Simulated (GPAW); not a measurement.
## V2COS MXene monolayer: dipole along the normal against field, fitted and tested on a withheld row

System: V2COS MXene monolayer, 1 S, 2 V, 1 C and 1 O in the cell. Cell as run: a = 2.968, b = 2.968, c = 20.918 Å, angles 90.0, 90.0, 120.0°, 5 atoms. From the study “Screening of a field by V2COS MXene monolayer”.

Method: GPAW, PAW setups; layer in a repeated cell with vacuum, relaxation of atoms and in-plane cell; induced dipole against applied field (GPAW 26.7.0). Settings shared by all rows: cutoff 500 eV. The relaxation of atoms and cell ran in a fully periodic cell without the dipole layer, so the atoms of this polar layer felt a small spurious field. One magnetic start was tried; another order may lie lower. The layer's cell and atoms come from the relaxation; spin-orbit coupling and temperature are left out.

Computed values, one withheld:

| field (V/Å) | dipole along the normal (e·Å) |
| --- | --- |
| -0.2 | -0.1081 |
| -0.1 | -0.0808 |
| -0.05 | -0.0671 |
| 0 | -0.0538 |
| 0.05 | -0.0398 |
| 0.1 | -0.0261 |
| 0.2 | ? |
| 0.3 | 0.0287 |

Choose a law, fit it, and give the withheld dipole along the normal (field = 0.2 V/Å).

**Law.** In a weak field the induced dipole is proportional to the field, so the points should lie on a straight line whose intercept is the permanent dipole. In symbols, p = c0 + c1 F, with dipole along the normal in e·Å.

**Fit.** Least squares on 7 rows: the means are 0.0142857 for F and -0.0495714 for the value; the sums about the means are Sxx = 0.153571 and Sxy = 0.0420221. So c1 = Sxy/Sxx = 0.273633 and c0 = -0.0495714 − c1 × 0.0142857 = -0.05348.

| field (V/Å) | computed | fit | computed − fit |
| --- | --- | --- | --- |
| -0.2 | -0.1081 | -0.10821 | 0.00011 |
| -0.1 | -0.0808 | -0.08084 | 0.00004 |
| -0.05 | -0.0671 | -0.06716 | 0.00006 |
| 0 | -0.0538 | -0.05348 | -0.00032 |
| 0.05 | -0.0398 | -0.03980 | 0.00000 |
| 0.1 | -0.0261 | -0.02612 | 0.00002 |
| 0.3 | 0.0287 | 0.02861 | 0.00009 |

The slope, 0.274 e Å²/V, is the response of the cell; times 14.40 eV Å it is a polarisability volume α of 3.94 Å³. Over the cell's area of 7.628 Å², 4πα/A = 6.49 Å, which in a slab model is d (1 − 1/ε).

**Prediction.** At field = 0.2 V/Å the law predicts 0.00125 e·Å. The computed value is 0.0013 e·Å, within one unit of its last digit of the prediction. The row lies between fitted rows, so this is an interpolation. The miss is of the size of the rounding of the printed values.

Measured cost of this study's runs, whether or not they are used above (GPAW, whole script, PBE, spin-polarised, V2CSO, 5 atoms, k-mesh 12×12, cutoff 500 eV): 8 runs, 3.1 to 12 min each, on 1 thread of Arm Neoverse V2, shared host.

[Hosts, paths, dates, database ids (printed as entryN), source tags and the programs' standing remarks are cut or masked in the printed files.]
